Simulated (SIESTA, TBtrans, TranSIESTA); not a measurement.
# Transport through 5 layers of MgO(001) between Pd(100) leads, part 3 of 5

How does 5 layers of MgO(001) between Pd(100) leads carry current as the voltage rises? The current runs along the third cell vector; the first and last atoms are layers of the leads.

SIESTA 5.4.2, TranSIESTA 5.4.2 and TBtrans 5.4.2; PBE, numerical atomic orbitals (DZP), PseudoDojo norm-conserving files converted to PSML; Green functions with half-infinite leads (the session's first sound run).

So far. Step 2 (One principal layer of the lead): SIESTA lists orbital radii in bohr. The longest on the lead's atoms, 7.50 bohr, is 3.97 Å, so two such orbitals overlap up to 7.94 Å; the nearest atoms of layers two apart are 10.05 Å apart. The projectors of the pseudopotentials let the Hamiltonian reach a little farther than the overlap. Step 3 (The junction at zero bias): The open region is not held to a fixed charge; it ends 2.0e-4 electron over neutrality, which is small.

In doubt: a PseudoDojo file used here is known to give poor structures and forces, which bears on pressures, cells, forces and phonons.

**4. Transmission at zero bias**

This step: PBE, numerical atomic orbitals (DZP), PseudoDojo norm-conserving files converted to PSML; open system by non-equilibrium Green functions (TBtrans 5.4.2).

T(E) comes from the Green function of the saved Hamiltonian with both leads attached, energy by energy.

TBT.fdf reads:

```
TS.Voltage 0 eV
%block TBT.k
  18 0 0 0.0
  0 18 0 0.0
  0 0 1 0.0
%endblock TBT.k
%block TBT.Contour.line
  from -1.02 eV to 1.02 eV
  delta 0.04 eV
  method mid-rule
%endblock TBT.Contour.line
TBT.T.Bulk true
TBT.DOS.Gf true
TBT.T.Eig 0
TBT.Elecs.Eta 0.0001 eV
%include DEV.fdf
```

Run with:

```bash
$ OMP_NUM_THREADS=1 mpirun -n 4 tbtrans TBT.fdf > main.tbt0.out
```

The program printed:

```text
[set-up: chosen lines alone; mixer, timer, moment and ruler lines and repeats of a warning are left out throughout]
                           *  WELCOME TO TBtrans  *
reinit: Reading from file TBT.fdf
reinit: System Label: DEV
tbt: Number of transport k-points = 164
tbt: Electronic temperature (reference)             =  300.0000 K
tbt: No applied bias
tbt:           >> Electrodes <<
tbt: >> Left
tbt:   Chemical shift                               =    0.000000 eV
tbt:   Electronic temperature                       =  300.000000 K
tbt:   Electrode self-energy imaginary Eta          =  0.1000E-03 eV
tbt: >> Right
tbt:   Chemical shift                               =    0.000000 eV
tbt:   Electronic temperature                       =  300.000000 K
tbt:   Electrode self-energy imaginary Eta          =  0.1000E-03 eV
ts:              >> TBtrans contour <<
 Left principal cell is perfect!
 Right principal cell is perfect!
Region (15): [A]-device
  [ 5 -- 19 ]
  [ 1 -- 4 ]
  [ 20 -- 23 ]
  [ 16 -- 19 ]
Region (4): [TRI] device region
tbt: [memory] sum of electrode and sparse: 8.152 MB
tbt: Estimated file size of DEV.TBT.nc: 11.497 MB
[...]
Currents (ensure entire Fermi function window):
Left -> Right, V [V] / I [A]:  0.00000     V /  0.00000     A
Left -> Right, V [V] / P [W]:  0.00000     V /  0.00000     W
```

Run time: 77 s. Hardware: 4 MPI ranks of Intel Xeon Platinum 8375C at 2.90GHz (Ice Lake), shared host; peak memory 0.22 GiB.

Numbers from this step:

- transmission at the Fermi level: 8.82e-5
- open channels of the lead: 1.617
- conductance: 1.05e-4 G₀
- conductance per area: 1.04e11 S/m²

One spin. The transmission by energy, zero at the Fermi level:

| energy (eV) | transmission |
| --- | --- |
| -1.000 | 4.8e-5 |
| -0.920 | 4.9e-5 |
| -0.880 | 4.9e-5 |
| -0.800 | 5.0e-5 |
| -0.720 | 5.0e-5 |
| -0.640 | 5.5e-5 |
| -0.600 | 4.9e-5 |
| -0.520 | 5.2e-5 |
| -0.440 | 5.4e-5 |
| -0.360 | 5.8e-5 |
| -0.320 | 2.1e-4 |
| -0.240 | 6.3e-5 |
| -0.160 | 6.9e-5 |
| -0.120 | 7.3e-5 |
| -0.040 | 1.1e-4 |
| 0.000 | 8.8e-5 |
| 0.040 | 1.3e-4 |
| 0.120 | 1.2e-4 |
| 0.160 | 1.8e-4 |
| 0.240 | 1.4e-4 |
| 0.320 | 1.7e-4 |
| 0.360 | 1.8e-4 |
| 0.440 | 2.1e-4 |
| 0.520 | 2.4e-4 |
| 0.600 | 2.8e-4 |
| 0.640 | 3.0e-4 |
| 0.720 | 3.5e-4 |
| 0.800 | 4.1e-4 |
| 0.880 | 4.8e-4 |
| 0.920 | 5.2e-4 |
| 1.000 | 6.1e-4 |

At the mean Fermi level; k in fractions of b1, b2. Transmission by k, the first 40 of 164 rows:

| k1 | k2 | weight | t |
| --- | --- | --- | --- |
| -0.4444 | 0 | 0.006173 | 8.83e-12 |
| -0.3889 | 0 | 0.006173 | 8.57e-6 |
| -0.3333 | 0 | 0.006173 | 9.03e-7 |
| -0.2778 | 0 | 0.006173 | 5.99e-6 |
| -0.2222 | 0 | 0.006173 | 6.79e-7 |
| -0.1667 | 0 | 0.006173 | 1.18e-4 |
| -0.1111 | 0 | 0.006173 | 7.43e-4 |
| -0.05556 | 0 | 0.006173 | 0.00216 |
| 0 | 0 | 0.003086 | 0.004241 |
| 0.5 | 0 | 0.003086 | 7.60e-9 |
| -0.4444 | 0.05556 | 0.006173 | 2.68e-10 |
| -0.3889 | 0.05556 | 0.006173 | 2.71e-12 |
| -0.3333 | 0.05556 | 0.006173 | 5.59e-7 |
| -0.2778 | 0.05556 | 0.006173 | 3.18e-6 |
| -0.2222 | 0.05556 | 0.006173 | 1.55e-6 |
| -0.1667 | 0.05556 | 0.006173 | 8.57e-5 |
| -0.1111 | 0.05556 | 0.006173 | 4.97e-4 |
| -0.05556 | 0.05556 | 0.006173 | 0.001331 |
| 0 | 0.05556 | 0.006173 | 0.00216 |
| 0.05556 | 0.05556 | 0.006173 | 0.001331 |
| 0.1111 | 0.05556 | 0.006173 | 4.97e-4 |
| 0.1667 | 0.05556 | 0.006173 | 8.57e-5 |
| 0.2222 | 0.05556 | 0.006173 | 1.55e-6 |
| 0.2778 | 0.05556 | 0.006173 | 3.18e-6 |
| 0.3333 | 0.05556 | 0.006173 | 5.59e-7 |
| 0.3889 | 0.05556 | 0.006173 | 2.71e-12 |
| 0.4444 | 0.05556 | 0.006173 | 2.68e-10 |
| 0.5 | 0.05556 | 0.006173 | 1.28e-7 |
| -0.4444 | 0.1111 | 0.006173 | 1.09e-6 |
| -0.3889 | 0.1111 | 0.006173 | 1.19e-13 |
| -0.3333 | 0.1111 | 0.006173 | 6.34e-8 |
| -0.2778 | 0.1111 | 0.006173 | 1.56e-7 |
| -0.2222 | 0.1111 | 0.006173 | 3.25e-6 |
| -0.1667 | 0.1111 | 0.006173 | 4.14e-5 |
| -0.1111 | 0.1111 | 0.006173 | 1.90e-4 |
| -0.05556 | 0.1111 | 0.006173 | 4.97e-4 |
| 0 | 0.1111 | 0.006173 | 7.43e-4 |
| 0.05556 | 0.1111 | 0.006173 | 4.97e-4 |
| 0.1111 | 0.1111 | 0.006173 | 1.90e-4 |
| 0.1667 | 0.1111 | 0.006173 | 4.14e-5 |

Mulliken DOS an atom, one spin over height of the atomic layer and energy from the Fermi level.

log10 of the mean of each cell in states/eV. Values, 12 rows by 10 columns:
```
-1.0 -1.0 -1.8 -2.5 -3.4 -2.5 -1.8 -1.0 -1.0 -1.1
-1.0 -1.0 -1.8 -2.6 -3.4 -2.6 -1.8 -1.0 -1.0 -1.1
-0.9 -1.0 -1.9 -2.6 -3.5 -2.6 -1.9 -1.0 -0.9 -1.0
-0.9 -1.0 -1.9 -2.6 -3.5 -2.6 -1.9 -1.0 -0.9 -0.9
-0.6 -0.6 -1.9 -2.6 -3.6 -2.6 -1.9 -0.8 -0.7 -0.7
-0.1 -0.3 -1.6 -2.5 -3.6 -2.5 -1.6 -0.2 -0.2 -0.1
 0.2 -0.1 -1.5 -2.4 -3.6 -2.4 -1.5 -0.1  0.1  0.2
 0.2  0.1 -1.3 -2.2 -3.6 -2.4 -1.4  0.0  0.2  0.1
 0.1 -0.1 -1.5 -2.5 -3.6 -2.5 -1.5 -0.1  0.1 -0.1
 0.2  0.2 -1.3 -2.3 -3.6 -2.6 -1.6  0.0  0.0 -0.1
-0.1  0.0 -1.6 -2.6 -3.6 -2.6 -1.6  0.0 -0.1 -0.1
 0.0  0.0 -1.5 -2.7 -3.5 -2.7 -1.5  0.0  0.0  0.0
```
Columns: height of the atomic layer (Å) from 8.87 to 27.8; rows upwards: energy from the Fermi level (eV) from -1 to 1.

One spin. The open channels of the lead by energy, zero at the Fermi level:

| energy (eV) | open channels of the lead |
| --- | --- |
| -1.000 | 2.28 |
| -0.960 | 2.24 |
| -0.880 | 2.05 |
| -0.840 | 2.13 |
| -0.800 | 2.21 |
| -0.720 | 2.22 |
| -0.680 | 2.23 |
| -0.640 | 2.34 |
| -0.560 | 2.21 |
| -0.520 | 2.21 |
| -0.440 | 2.42 |
| -0.400 | 2.38 |
| -0.360 | 2.38 |
| -0.280 | 2.42 |
| -0.240 | 2.27 |
| -0.200 | 2.44 |
| -0.120 | 2.39 |
| -0.080 | 2.18 |
| -0.040 | 1.89 |
| 0.000 | 1.62 |
| 0.040 | 1.40 |
| 0.080 | 1.13 |
| 0.120 | 1.10 |
| 0.200 | 0.896 |
| 0.240 | 0.718 |
| 0.280 | 0.595 |
| 0.360 | 0.595 |
| 0.400 | 0.645 |
| 0.440 | 0.645 |
| 0.520 | 0.632 |
| 0.560 | 0.632 |
| 0.640 | 0.657 |
| 0.680 | 0.682 |
| 0.720 | 0.682 |
| 0.800 | 0.682 |
| 0.840 | 0.682 |
| 0.880 | 0.707 |
| 0.960 | 0.707 |
| 1.000 | 0.756 |

One spin; device region. Table of density of states, device by energy, zero at the Fermi level; read off at these points:

energy (eV), density of states, device (states/eV) and a bar:
```
   -1.000        4.8 #############
   -0.960        5.4 ###############
   -0.880        4.5 ############
   -0.840        4.6 ############
   -0.800        4.4 ############
   -0.720        4.2 ###########
   -0.680        4.4 ############
   -0.640        9.3 ##########################
   -0.560        5.5 ###############
   -0.520        4.6 ############
   -0.440        4.8 #############
   -0.400        4.9 #############
   -0.360        5.3 ##############
   -0.320       10.5 ##############################
   -0.280        5.5 ###############
   -0.240        5.4 ###############
   -0.200        6.2 #################
   -0.160        7.1 ####################
   -0.120        6.5 ##################
   -0.080        6.1 #################
   -0.040        5.9 ################
    0.000        4.5 ############
    0.040        3.8 ##########
    0.080        3.4 #########
    0.120        2.6 ######
    0.200        1.6 ###
    0.240        0.8 #
    0.280        0.6 
    0.360        0.6 
    0.400        0.7 #
    0.440        0.7 #
    0.520        0.5 
    0.560        0.7 
    0.640        0.6 
    0.680        0.6 
    0.720        0.6 
    0.800        0.6 
    0.840        0.5 
    0.880        0.5 
    0.960        0.5 
    1.000        0.6
```

The conductance is 1.0e-4 G0. That is a thermal mean; T at the Fermi level itself gives 8.8e-5 G0, and T(E) is not smooth near it. By hand: With G0 = 2e²/h = 77.48 µS, G = 1.0e-4 × 77.48 µS = 0.00811 µS, a resistance of 123 MΩ a cell. Per area that is a resistance of 9.58 Ω µm². The largest transmission lies at normal incidence, 0.0042.

**5. Self-consistent junction under bias, case first run**

This step: PBE, numerical atomic orbitals (DZP), PseudoDojo norm-conserving files converted to PSML; open system by non-equilibrium Green functions (TranSIESTA 5.4.2).

The lower lead's level is set to -0.15 eV and the upper one's to +0.15 eV. The run starts from the density of the voltage before, since a large jump in bias often fails to converge.

DEV.fdf reads:

```
SystemLabel DEV
NumberOfAtoms 23
NumberOfSpecies 3
%block ChemicalSpeciesLabel
  1 46 Pd
  2 8 O
  3 12 Mg
%endblock ChemicalSpeciesLabel
LatticeConstant 1.0 Ang
%block LatticeVectors
  2.786001 0.000000 0.000000
  0.000000 2.786001 0.000000
  0.000000 0.000000 36.660000
%endblock LatticeVectors
AtomicCoordinatesFormat Ang
%block AtomicCoordinatesAndAtomicSpecies
  0.000000 0.000000 0.985000 1
  1.393000 1.393000 2.955000 1
  0.000000 0.000000 4.925000 1
  1.393000 1.393000 6.895000 1
  0.000000 0.000000 8.865000 1
  1.393000 1.393000 10.835000 1
  1.393000 1.393000 12.985000 2
  0.000000 0.000000 12.985000 3
  0.000000 0.000000 15.165000 2
  1.393000 1.393000 15.165000 3
  1.393000 1.393000 17.345000 2
  0.000000 0.000000 17.345000 3
  0.000000 0.000000 19.525000 2
  1.393000 1.393000 19.525000 3
  1.393000 1.393000 21.705000 2
  0.000000 0.000000 21.705000 3
  1.393000 1.393000 23.855000 1
  0.000000 0.000000 25.825000 1
  1.393000 1.393000 27.795000 1
  0.000000 0.000000 29.765000 1
  1.393000 1.393000 31.735000 1
  0.000000 0.000000 33.705000 1
  1.393000 1.393000 35.675000 1
%endblock AtomicCoordinatesAndAtomicSpecies
XC.Functional GGA
XC.Authors PBE
PAO.BasisSize DZP
PAO.EnergyShift 0.01 Ry
PAO.SplitNorm 0.15
Mesh.Cutoff 300 Ry
ElectronicTemperature 300 K
Spin non-polarized
MaxSCFIterations 120
SCF.MustConverge true
SCF.DM.Tolerance 0.002
SCF.H.Tolerance 0.03 eV
TS.SCF.DM.Tolerance 0.0001
TS.SCF.H.Tolerance 3.675e-04 Ry
SCF.Mixer.Method Pulay
SCF.Mixer.Weight 0.05
SCF.Mixer.History 4
WriteMullikenPop 1
%block kgrid.MonkhorstPack
  10 0 0 0.0
  0 10 0 0.0
  0 0 2 0.0
%endblock kgrid.MonkhorstPack
%block TS.Elecs
  Left
  Right
%endblock TS.Elecs
%block TS.Elec.Left
  HS ELEC.TSHS
  DM-init bulk
  chemical-potential Left
  semi-inf-direction -A3
  electrode-position 1
  bulk true
  Eta 0.0001 eV
  Out-of-core false
  tbt.Out-of-core false
%endblock TS.Elec.Left
%block TS.Elec.Right
  HS ELEC.TSHS
  DM-init bulk
  chemical-potential Right
  semi-inf-direction +A3
  electrode-position end -1
  bulk true
  Eta 0.0001 eV
  Out-of-core false
  tbt.Out-of-core false
%endblock TS.Elec.Right
%block TS.ChemPots
  Left
  Right
%endblock TS.ChemPots
%block TS.ChemPot.Left
  mu V/2
  contour.eq
    begin
      C-Left
      T-Left
    end
%endblock TS.ChemPot.Left
%block TS.Contour.C-Left
  part circle
  from -110.0 eV + V/2 to -10 kT + V/2
  points 40
  method g-legendre
%endblock TS.Contour.C-Left
%block TS.Contour.T-Left
  part tail
  from prev to inf
  points 10
  method g-fermi
%endblock TS.Contour.T-Left
%block TS.ChemPot.Right
  mu -V/2
  contour.eq
    begin
      C-Right
      T-Right
    end
%endblock TS.ChemPot.Right
%block TS.Contour.C-Right
  part circle
  from -110.0 eV - V/2 to -10 kT - V/2
  points 40
  method g-legendre
%endblock TS.Contour.C-Right
%block TS.Contour.T-Right
  part tail
  from prev to inf
  points 10
  method g-fermi
%endblock TS.Contour.T-Right
TS.Elecs.Neglect.Principal true
TS.Contours.Eq.Pole 2.5 eV
%block TS.Contours.nEq
  neq
%endblock TS.Contours.nEq
%block TS.Contour.nEq.neq
  part line
  from -|V|/2 - 5 kT to |V|/2 + 5 kT
  delta 0.02 eV
  method mid-rule
%endblock TS.Contour.nEq.neq
Diag.ParallelOverK true
SaveElectrostaticPotential true
DM.UseSaveDM true
SolutionMethod transiesta
TS.Voltage -0.3 eV
TS.SCF.dQ.Converge false
TS.Contours.nEq.Eta 0.005 eV
```

Run with:

```bash
$ OMP_NUM_THREADS=1 mpirun -n 4 siesta DEV.fdf > main.scf-0.3.out
```

The program printed:

```text
[set-up: chosen lines alone; mixer, timer, moment and ruler lines and repeats of a warning are left out throughout]
                           *  WELCOME TO SIESTA  *
reinit: Reading from file DEV.fdf
reinit: System Label: DEV
Semicore shell(s) with  8 electrons included in the valence for Pd
Semicore shell(s) with  8 electrons included in the valence for Mg
# WARNING: This information might be incomplete!
siesta: System type = bulk
initatomlists: Number of atoms, orbitals, and projectors:     23   357   339
redata: Spin configuration                          = none
redata: Mesh Cutoff                                 =   300.0000 Ry
redata: Max. number of SCF Iter                     =      120
Total number of electrons:   314.000000
siesta: k-grid: Number of k-points = 116
Electrode: Left has very few k-points in the semi-infinite direction, at least 20 is recommended.
ts: Voltage                                         =   -0.3000 Volts
ts: Electronic temperature                          =  300.000000 K
ts: Solution method                                 =    BTD
ts:           >> Electrodes <<
ts: >> Left
ts:   Semi-infinite direction for electrode         = negative wrt. E3
ts:   Chemical shift                                =   -0.150000 eV
ts:   Electronic temperature                        =  300.000000 K
ts:   Bulk H, S in electrode region                 =    T
ts: >> Right
ts:   Semi-infinite direction for electrode         = positive wrt. E3
ts:   Chemical shift                                =    0.150000 eV
ts:   Electronic temperature                        =  300.000000 K
ts:   Bulk H, S in electrode region                 =    T
ts:            >> Residual contour <<
ts:    Number of poles                              =   16
ts:    Number of poles                              =   16
ts:          >> Equilibrium contour <<
ts:         >> non-Equilibrium contour <<
 Left principal cell is perfect!
 Right principal cell is perfect!
Attempting to read DM, EDM from TSDE file... Succeeded...
                     *  WELCOME TO TRANSIESTA  *
InitMesh: MESH = 30 x 30 x 384 = 345600
InitMesh: Mesh cutoff (required, used) =   300.000   303.235 Ry
[...]
transiesta: Charge distribution, target =    314.00000
Total charge                  [Q]  :    314.00020
Device                        [D]  :    169.41087
Left                          [E1] :    71.40285
Left                 / device [C1] :     0.59192
Right                         [E2] :    71.40285
Right                / device [C2] :     0.59456
Other                         [O]  :      0.59715
Excess charge                [dQ]  :  2.02750E-04
ts-q:         D        E1        C1        E2        C2         dQ
ts-q:   195.066    71.403   -51.617    71.403     0.713 -0.264E+02
[...]
iscf     Eharris(eV)        E_KS(eV)     FreeEng(eV)     dDmax    Ef(eV) dHmax(eV)
ts-scf:    1     2798.146143   -44590.462397   -44590.462397 20.895599 -5.700063**********
ts-q:   161.332    71.403     1.500    71.403   -14.600 -0.224E+02
ts-scf:    2   425386.843797    68195.910084    68195.910084778.412693 -5.700063**********
[... further lines left out ...]
ts-scf:  118   -72145.097835   -68258.907645   -68258.907645 49.080547 -5.700063131.161792
ts-q:   332.433    71.403     0.146    71.403  -334.118 -0.172E+03
ts-scf:  119  2543518.908795   797004.449253   797004.449253943.763231 -5.700063**********
ts-q:   173.619    71.403     0.553    71.403     0.852  0.443E+01
ts-scf:  120   -53627.090217   -68337.275389   -68337.275389940.977798 -5.700063107.511604
SCF_NOT_CONV: SCF did not converge in maximum number of steps (required).
[...]
Stopping Program from Node:    3
```

It took 1.5 h on 4 MPI ranks; peak memory 0.99 GiB.

The run stopped without converging, so none of its numbers is a property of the system.

Under bias the cycle did not settle; smaller steps in voltage or gentler mixing are the usual cure. The sweep ends here.

[end of part 3 of 5]

[Logs are printed without paths, hosts, clocks, repeated set-up lines and the standing remarks that a program may print on its own settings, such as how far it seeks lower states.]

[Hosts, paths, dates, database ids (printed as entryN), source tags and the programs' standing remarks are cut or masked in the printed files.]

[The hand estimate by Mott's formula is printed only where it lies within 25 % of the full integral.]
